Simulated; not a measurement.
# A defect in a wire: (2,2) SiC nanotube, vacancy of one Si, part 4 of 5

Aim: how much does this defect scatter, and at which energies?

DFT PBE, plane waves, PAW; relaxation of a wire's period (the session's first sound run).

So far. Step 3 (The wire at its relaxed period): At the computed energy nearest the Fermi level there are 0 channels a spin, and the thermal average gives 8.4e-13 G₀; the gap is 1.51 eV. Step 4 (Relaxing the junction): The largest force component on a free atom ends at 0.038 eV/Å, under the limit of 0.06.  1 atom of the wire itself, hydrogen apart, moved by over 0.45 Å, up to 0.93 Å.

## (5) The open system

This step: DFT PBE, plane waves, PAW; transmission of a junction in a wire.

The cell is now read as a scatterer between two semi-infinite leads, named by two sites one period apart. The scattering states in its self-consistent potential are matched to the leads' states at each energy. One point across is taken, as for a wire in vacuum.

File input.yaml:

```yaml
crystal:
  lattice:
    - [10.219, 0.0, 0.0]
    - [0.0, 10.219, 0.0]
    - [0.0, 0.0, 28.4377227754]
  atoms:
    - { symbol: Si, position: [0.347178747, 0.460978653, 0.0] }
    - { symbol: C, position: [0.456780478, 0.321536896, 0.0] }
    - { symbol: C, position: [0.543185094, 0.678428676, 0.0] }
    - { symbol: Si, position: [0.652786825, 0.538986919, 0.0] }
    - { symbol: C, position: [0.321536896, 0.543185094, 0.055555556] }
    - { symbol: Si, position: [0.460978653, 0.652786825, 0.055555556] }
    - { symbol: Si, position: [0.538986919, 0.347178747, 0.055555556] }
    - { symbol: C, position: [0.678428676, 0.456780478, 0.055555556] }
    - { symbol: Si, position: [0.347178747, 0.460978653, 0.111111111] }
    - { symbol: C, position: [0.456780478, 0.321536896, 0.111111111] }
    - { symbol: C, position: [0.543185094, 0.678428676, 0.111111111] }
    - { symbol: Si, position: [0.652786825, 0.538986919, 0.111111111] }
    - { symbol: C, position: [0.321536896, 0.543185094, 0.166666667] }
    - { symbol: Si, position: [0.460978653, 0.652786825, 0.166666667] }
    - { symbol: Si, position: [0.538986919, 0.347178747, 0.166666667] }
    - { symbol: C, position: [0.678428676, 0.456780478, 0.166666667] }
    - { symbol: Si, position: [0.347178747, 0.460978653, 0.222222222] }
    - { symbol: C, position: [0.456780478, 0.321536896, 0.222222222] }
    - { symbol: C, position: [0.543185094, 0.678428676, 0.222222222] }
    - { symbol: Si, position: [0.652786825, 0.538986919, 0.222222222] }
    - { symbol: C, position: [0.321536896, 0.543185094, 0.277777778] }
    - { symbol: Si, position: [0.460978653, 0.652786825, 0.277777778] }
    - { symbol: Si, position: [0.538986919, 0.347178747, 0.277777778] }
    - { symbol: C, position: [0.678428676, 0.456780478, 0.277777778] }
    - { symbol: Si, position: [0.3463106232, 0.4632186722, 0.3341210929] }
    - { symbol: C, position: [0.4602656816, 0.3273383746, 0.3340282547] }
    - { symbol: C, position: [0.5413717655, 0.6761490842, 0.3337604181] }
    - { symbol: Si, position: [0.6490271202, 0.5348785021, 0.3344192253] }
    - { symbol: C, position: [0.3167681086, 0.5453635272, 0.3896266557] }
    - { symbol: Si, position: [0.4563307939, 0.6542484502, 0.3893355877] }
    - { symbol: Si, position: [0.5382768544, 0.3461757786, 0.3913434649] }
    - { symbol: C, position: [0.6760751997, 0.458079902, 0.3913070197] }
    - { symbol: Si, position: [0.3451987996, 0.4581001071, 0.4449296473] }
    - { symbol: C, position: [0.4366546514, 0.3096094072, 0.4409217868], spin: 0.37 }
    - { symbol: C, position: [0.5390349524, 0.6799553176, 0.4446299873] }
    - { symbol: Si, position: [0.6659418691, 0.554083564, 0.4451471018] }
    - { symbol: C, position: [0.3220812811, 0.5411138764, 0.5003276948], spin: 0.08 }
    - { symbol: Si, position: [0.4588351687, 0.6543018928, 0.5002499403] }
    - { symbol: C, position: [0.7378840484, 0.5253313084, 0.5004978955], spin: 0.42 }
    - { symbol: Si, position: [0.3476462788, 0.4581410884, 0.5555649983] }
    - { symbol: C, position: [0.4399100464, 0.3101974091, 0.5595988793], spin: 0.38 }
    - { symbol: C, position: [0.5393625442, 0.6801595798, 0.5557819104] }
    - { symbol: Si, position: [0.6654861226, 0.5535978713, 0.5557859309] }
    - { symbol: C, position: [0.3192679866, 0.5441702745, 0.6111627381] }
    - { symbol: Si, position: [0.4581593086, 0.6537930709, 0.6112408059] }
    - { symbol: Si, position: [0.5385784593, 0.3456355305, 0.6101180793] }
    - { symbol: C, position: [0.6756129849, 0.4589630663, 0.6100397583] }
    - { symbol: Si, position: [0.347178747, 0.460978653, 0.666666667] }
    - { symbol: C, position: [0.456780478, 0.321536896, 0.666666667] }
    - { symbol: C, position: [0.543185094, 0.678428676, 0.666666667] }
    - { symbol: Si, position: [0.652786825, 0.538986919, 0.666666667] }
    - { symbol: C, position: [0.321536896, 0.543185094, 0.722222222] }
    - { symbol: Si, position: [0.460978653, 0.652786825, 0.722222222] }
    - { symbol: Si, position: [0.538986919, 0.347178747, 0.722222222] }
    - { symbol: C, position: [0.678428676, 0.456780478, 0.722222222] }
    - { symbol: Si, position: [0.347178747, 0.460978653, 0.777777778] }
    - { symbol: C, position: [0.456780478, 0.321536896, 0.777777778] }
    - { symbol: C, position: [0.543185094, 0.678428676, 0.777777778] }
    - { symbol: Si, position: [0.652786825, 0.538986919, 0.777777778] }
    - { symbol: C, position: [0.321536896, 0.543185094, 0.833333333] }
    - { symbol: Si, position: [0.460978653, 0.652786825, 0.833333333] }
    - { symbol: Si, position: [0.538986919, 0.347178747, 0.833333333] }
    - { symbol: C, position: [0.678428676, 0.456780478, 0.833333333] }
    - { symbol: Si, position: [0.347178747, 0.460978653, 0.888888889] }
    - { symbol: C, position: [0.456780478, 0.321536896, 0.888888889] }
    - { symbol: C, position: [0.543185094, 0.678428676, 0.888888889] }
    - { symbol: Si, position: [0.652786825, 0.538986919, 0.888888889] }
    - { symbol: C, position: [0.321536896, 0.543185094, 0.944444444] }
    - { symbol: Si, position: [0.460978653, 0.652786825, 0.944444444] }
    - { symbol: Si, position: [0.538986919, 0.347178747, 0.944444444] }
    - { symbol: C, position: [0.678428676, 0.456780478, 0.944444444] }
magnetization:
  spin_polarized: true
kpoints:
  mp_grid: { grid: [1, 1, 3] }
scf:
  occupations: { method: fermi_dirac, width: 0.05 }
hamiltonian:
  xc: pbe
output:
  transmission:
    e_range: [-1.26, 1.26]
    de: 0.035
    kmesh: [1, 1]
    reduced_basis: true
    leads: [[63, 0]]
  dos: { projected: true, e_range: [-4, 3] }
  write_potential: true
  write_density: true
  volumetric_format: npy
  elf: true
basis:
  ecutwfc: "350 eV"
```

Command:

```
$ dft run input.yaml --threads 4 --pin off --max-ram 16384MiB --backend cpu --events-out ev --progress --plain --runs-dir out
```

Numbers of over 12 decimals in the logs are rounded to 6 here.

The log of the run:

```text
[...]
Crystal: 71 atoms, lattice volume = 2969.693 Å³
Basis set: ecut = 350 eV, 44143 PW (Γ)
Bands: 214, of which v1, the nominal top of the filled ones, is band 142 counted from 1 (141 counted from 0)
Symmetry: 1 space group operations
[...]
k-points: 2 of 3 (time reversal used)
[...]
Starting moments: Σ|m| = 1.25 μB on 4 of 71 sites
[...]
SCF iter   1: F=—  HF=-31312.051586 eV  |F-HF|=—  |Δ(HF+E_count)|=         —  Δρ=4.09e-2 (↑4.09e-2 ↓4.08e-2)  dr2=2.90e2  dr2_m=1.94e-1  M=1.763 μB ∫|m|=1.823 μB  β_m=0.30  ethr=3.10e-3  ⟨swp⟩=8.0  Hψ=4967  notcnv=0  defer=123
[...]
SCF iter  12: F=—  HF=-31225.712549 eV  |F-HF|=—  |Δ(HF+E_count)|=   3.24e-3  Δρ=3.41e-4 (↑3.41e-4 ↓3.36e-4)  dr2=5.38e-5  dr2_m=3.10e-3  M=2.420 μB ∫|m|=2.817 μB  β_m=0.30  ethr=1.37e-7  ⟨swp⟩=3.0  Hψ=1408  notcnv=0  defer=264
[...]
spin-set hold released at iteration 12 (site moments contracting): the magnetisation degrees of freedom join the quasi-Newton model from the next iteration; the mixer history was flushed
SCF iter  13: F=—  HF=-31225.715579 eV  |F-HF|=—  |Δ(HF+E_count)|=   3.03e-3  Δρ=3.09e-4 (↑2.89e-4 ↓3.09e-4)  dr2=1.36e-4  dr2_m=2.41e-3  M=2.433 μB ∫|m|=2.836 μB  β_m=0.56  ethr=1.89e-8  ⟨swp⟩=4.0  Hψ=1932  notcnv=0  defer=259
[...]
SCF iter  43: F=-31225.728164 eV  HF=-31225.728201 eV  |F-HF|=3.78e-5  |Δ(HF+E_count)|=   3.36e-5  Δρ=2.88e-5 (↑2.88e-5 ↓2.00e-5)  dr2=5.68e-5  dr2_m=1.15e-5  M=3.560 μB ∫|m|=3.872 μB  ethr=1.40e-9  ⟨swp⟩=26.5  Hψ=8898  notcnv=0
[...]
iteration 43: the SCF's residuals had fallen too slowly under its mixing. It goes on by minimising its free energy, and can end on another state than longer mixing would; under `scf.algorithm: density_mixing` no SCF does so, but by `scf.convergence.dm_fallback`
SCF iter  44: F=—  HF=-31225.728243 eV  |F-HF|=—  |Δ(HF+E_count)|=   4.11e-5  Δρ=1.17e-5 (↑1.17e-5 ↓1.10e-5)  dr2=1.60e-5  dr2_m=1.74e-6  M=3.585 μB ∫|m|=3.899 μB  ethr=1.40e-9  ⟨swp⟩=6.8  Hψ=5194  notcnv=0
[...]
SCF iter  48: F=-31225.728248 eV  HF=-31225.728248 eV  |F-HF|=1.77e-8  |Δ(HF+E_count)|=  5.06e-10  Δρ=3.55e-7 (↑3.55e-7 ↓3.41e-7)  dr2=2.20e-8  dr2_m=1.97e-9  M=3.601 μB ∫|m|=3.918 μB  ethr=7.66e-12  ⟨swp⟩=1.0  Hψ=2725  notcnv=0
SCF 1 converged in 48 iterations: F = -31225.728248 eV  dr2 = 2.20e-8
[...]
at 9 of the mixer's solves, the last at iteration 35, it left a direction of its history that read negative out of its fit and stepped the other way along it
transmission: 66 of 396 steps passed
transmission: 99 of 396 steps passed
[...]
transmission: 396 of 396 steps passed
WARN: The output density's exchange-correlation potential varies sharply where the density is thin. Do not read a vacuum level from v_tot or v_xc, or from such a field of the output density. On a cell that repeats whose density bears no net charge and no dipole along the vacuum's axis use v_es (v_loc + v_h of the components); under efield.dipole_correction with no amplitude use v_es + v_field, which holds any externa [...]
Second SCF, for the conductance: iteration 1, dr2 1.067e-2 eV
Second SCF, for the conductance: iteration 2, dr2 4.379e-3 eV
Second SCF, for the conductance: iteration 3, dr2 2.565e-2 eV
Second SCF, for the conductance: iteration 4, dr2 4.580e-3 eV
Second SCF, for the conductance: iteration 5, dr2 3.036e-4 eV
Second SCF, for the conductance: iteration 6, dr2 4.111e-5 eV
Second SCF, for the conductance: iteration 7, dr2 2.301e-5 eV
Second SCF, for the conductance: iteration 8, dr2 1.618e-5 eV
Second SCF, for the conductance: iteration 9, dr2 1.055e-6 eV
Second SCF, for the conductance: iteration 10, dr2 4.954e-7 eV
Second SCF, for the conductance: iteration 11, dr2 1.014e-7 eV
Second SCF, for the conductance: iteration 12, dr2 2.539e-8 eV
Second SCF, for the conductance: iteration 13, dr2 1.341e-8 eV
transmission: 66 of 396 steps passed
transmission: 99 of 396 steps passed
[...]
transmission: 396 of 396 steps passed
SCF converged after 48 iterations
Magnetization: 3.6008 μB (143.8004 up, 140.1996 down)
Absolute magnetization: 3.9216 μB (∫|ρ↑−ρ↓|, with the PAW one-centre terms)
[...]
Per-site moments (μB) at R_I (Å): [(-6.265335718350096e-6, 0.745972), (2.8499451465920898e-5, 0.745972), (4.8038287116270485e-6, 0.745972), (1.7050658588560526e-5, 0.745972), (0.00032298, 0.745972), (-1.6247084609558026e-5, 0.745972), (-2.631379971152908e-6, 0.745972), (9.399976806940416e-5, 0.745972), (1.5053671493140077e-5, 0.745972), (0.00157019, 0.745972), (0.000781306, 0.745972), (-4.254304794585881e-5, 0.745972 [...]
Free energy (F): -31225.728248 eV
[...]
Internal energy: -31225.645291 eV  (E = F + TS)
E sigma→0 (E₀):  -31225.686770 eV
Entropy (-TS):   -0.082957 eV (-1.168 meV/atom)
Fermi energy:    -1.447340 eV
[...]
--- Band table (eV) ---
  k-point 0 ↑: bands = [... 138 lower, -2.0233, -2.0055, -1.8185, -1.8057, -1.5969, -1.5248, -0.0990, -0.0984, ... 68 higher]
  k-point 1 ↑: bands = [... 138 lower, -1.9937, -1.9089, -1.8329, -1.7589, -1.6146, -1.5338, -0.1069, -0.1034, ... 68 higher]
  k-point 0 ↓: bands = [... 138 lower, -1.7507, -1.5477, -1.4082, -0.9497, -0.6166, -0.5545, -0.0946, -0.0921, ... 68 higher]
  k-point 1 ↓: bands = [... 138 lower, -1.7408, -1.5425, -1.4136, -0.9498, -0.6171, -0.5556, -0.1039, -0.0903, ... 68 higher]
--- Transmission ---
  basis      : 761 plane waves across, 33 finite elements along
  points     : 1, standing for a mesh of 1 x 1
  filling    : by the input's occupations and mesh, since a second SCF (13 iterations) under fermi_dirac of width 0.025852 eV on a mesh of 1 x 1 x 4 was given up (it leaves the leads farther from neutral, as where the junction pins its level). The conductance of leads with a gap can be off by orders of magnitude
[...]
crystal 0  : Si4C4, at the sites [63, 0], period 3.1597 Å, over 18.96 Å; its Hamiltonian steps by up to 35.0 meV: too much for a lead, lay more layers or, if its atoms are ordered, name the step of that order
[...]
filled         : 476.6 meV under the level at which it is neutral
    channels       : 0.000000e0 up, 0.000000e0 down
[...]
slowest decay  : 0.1848 /Å at (0.0000, 0.0000)
  junction   : crystal 0 to crystal 0, -0.09 to 25.19 Å
    transmission   : 0.000000e0 up, 0.000000e0 down
    error estimate : 0.000000e0 up, 0.000000e0 down from the reduction of the transverse basis, at the most 8.870447e-4 at -0.805000 eV
    conductance    : 1.2669e9 S/m² at 300 K (1.2664e9 on every other energy)
    error estimate : 0.0 % from the energy spacing and 0.0 % from band edges of the leads and from resonances (wavevectors taken as independent; lower de), 0.1 % from the reduction of the transverse basis, 217.2 % from the steps of its leads' Hamiltonians or their offsets (lay more layers), 100.0 % from the distance to neutral
    resistance     : 4.4050e2 Ω µm² beyond half of each lead's own
```

The job ended after 43 min (4 threads of Arm Neoverse V2, shared host; peak memory 8.5 GiB; 1.5 h of CPU time).

Numbers from this step:

- energy at zero smearing: -31225.6868 eV
- total moment: 3.601 μB
- absolute moment: 3.922 μB
- transmission at the energy nearest the Fermi level, spin up: 0
- transmission at the energy nearest the Fermi level, spin down: 0
- channels at the energy nearest the Fermi level, spin up: 0
- channels at the energy nearest the Fermi level, spin down: 0
- step of the lead's Hamiltonian: 35 meV
- slowest decay in the lead at the energy nearest the Fermi level: 0.1848 Å⁻¹
- conductance of the junction: 1.71e-5 G₀

The transmission by energy, zero at the Fermi level:

| energy (eV) | spin up | spin down |
| --- | --- | --- |
| -1.26 | 1.34 | 1.45 |
| -1.19 | 1.75 | 1.48 |
| -1.12 | 2.02 | 1.52 |
| -1.05 | 2.14 | 1.58 |
| -1.01 | 2.15 | 1.61 |
| -0.98 | 2.12 | 1.64 |
| -0.91 | 1.85 | 1.71 |
| -0.84 | 1.67 | 1.79 |
| -0.77 | 1.15 | 1.66 |
| -0.70 | 0.526 | 0.706 |
| -0.63 | 1.58 | 0.949 |
| -0.59 | 1.76 | 0.970 |
| -0.53 | 1.87 | 1.20 |
| -0.49 | 1.87 | 1.31 |
| -0.46 | 1.85 | 1.26 |
| -0.39 | 1.76 | 1.04 |
| -0.32 | 1.22 | 1.06 |
| -0.24 | 0 | 0 |
| -0.17 | 0 | 0 |
| -0.10 | 0 | 0 |
| -0.04 | 0 | 0 |
| 0.00 | 0 | 0 |
| 0.04 | 0 | 0 |
| 0.10 | 0 | 0 |
| 0.17 | 0 | 0 |
| 0.24 | 0 | 0 |
| 0.32 | 0 | 0 |
| 0.39 | 0 | 0 |
| 0.46 | 0 | 0 |
| 0.53 | 0 | 0 |
| 0.59 | 0 | 0 |
| 0.63 | 0 | 0 |
| 0.70 | 0 | 0 |
| 0.77 | 0 | 0 |
| 0.84 | 0 | 0 |
| 0.91 | 0 | 0 |
| 0.98 | 0 | 0 |
| 1.05 | 0 | 0 |
| 1.12 | 0 | 0 |
| 1.19 | 0 | 0 |
| 1.26 | 0.00140 | 0.00156 |

The open channels of the lead by energy, zero at the Fermi level:

| energy (eV) | spin up | spin down |
| --- | --- | --- |
| -1.190 | 3 | 3 |
| -1.085 | 3 | 3 |
| -1.015 | 3 | 3 |
| -0.910 | 4 | 4 |
| -0.805 | 4 | 4 |
| -0.700 | 2 | 2 |
| -0.595 | 2 | 2 |
| -0.490 | 2 | 2 |
| -0.385 | 2 | 2 |
| -0.315 | 2 | 2 |
| -0.210 | 0 | 0 |

Projected DOS an atom over height of the atomic layer and energy from the Fermi level.  broadened by a Gaussian of 0.15 eV, since few k-points sample the long cell.

Values in states/eV, 12 rows by 16 columns, each cell a mean:
```
0.215 0.208 0.187 0.158 0.117 0.083 0.046 0.056 0.056 0.056 0.057 0.094 0.135 0.172 0.201 0.214
0.005 0.005 0.005 0.006 0.011 0.024 0.049 0.253 0.418 0.224 0.046 0.021 0.010 0.006 0.005 0.005
0.001 0.002 0.003 0.006 0.010 0.022 0.045 0.129 0.173 0.126 0.043 0.021 0.010 0.006 0.003 0.001
0.097 0.093 0.090 0.097 0.115 0.154 0.235 0.481 0.402 0.439 0.221 0.142 0.104 0.091 0.088 0.093
0.354 0.370 0.384 0.399 0.433 0.447 0.439 0.576 0.682 0.580 0.443 0.414 0.413 0.381 0.374 0.365
0.475 0.461 0.468 0.443 0.428 0.444 0.486 0.485 0.640 0.494 0.474 0.412 0.418 0.464 0.463 0.456
0.521 0.527 0.507 0.560 0.590 0.585 0.536 0.476 0.497 0.453 0.532 0.607 0.570 0.532 0.518 0.538
0.471 0.463 0.463 0.415 0.375 0.332 0.327 0.367 0.425 0.366 0.344 0.386 0.419 0.439 0.466 0.458
0.174 0.182 0.190 0.187 0.191 0.208 0.212 0.297 0.347 0.289 0.214 0.210 0.193 0.188 0.189 0.182
0.406 0.405 0.402 0.411 0.420 0.466 0.444 0.468 0.487 0.466 0.437 0.432 0.393 0.404 0.395 0.405
0.520 0.528 0.545 0.575 0.610 0.566 0.534 0.439 0.487 0.454 0.542 0.574 0.609 0.570 0.535 0.522
0.623 0.603 0.582 0.526 0.483 0.414 0.426 0.432 0.455 0.428 0.425 0.439 0.506 0.543 0.603 0.613
```
Columns: height of the atomic layer (Å) from 0 to 26.9; rows upwards: energy from the Fermi level (eV) from -3.98 to 1.47.

(Part 4 of 5 ends here.)

[Logs are printed without paths, hosts, clocks, repeated set-up lines and the standing remarks that a program may print on its own settings, such as how far it seeks lower states.]

[Hosts, paths, dates, database ids (printed as entryN), source tags and the programs' standing remarks are cut or masked in the printed files.]
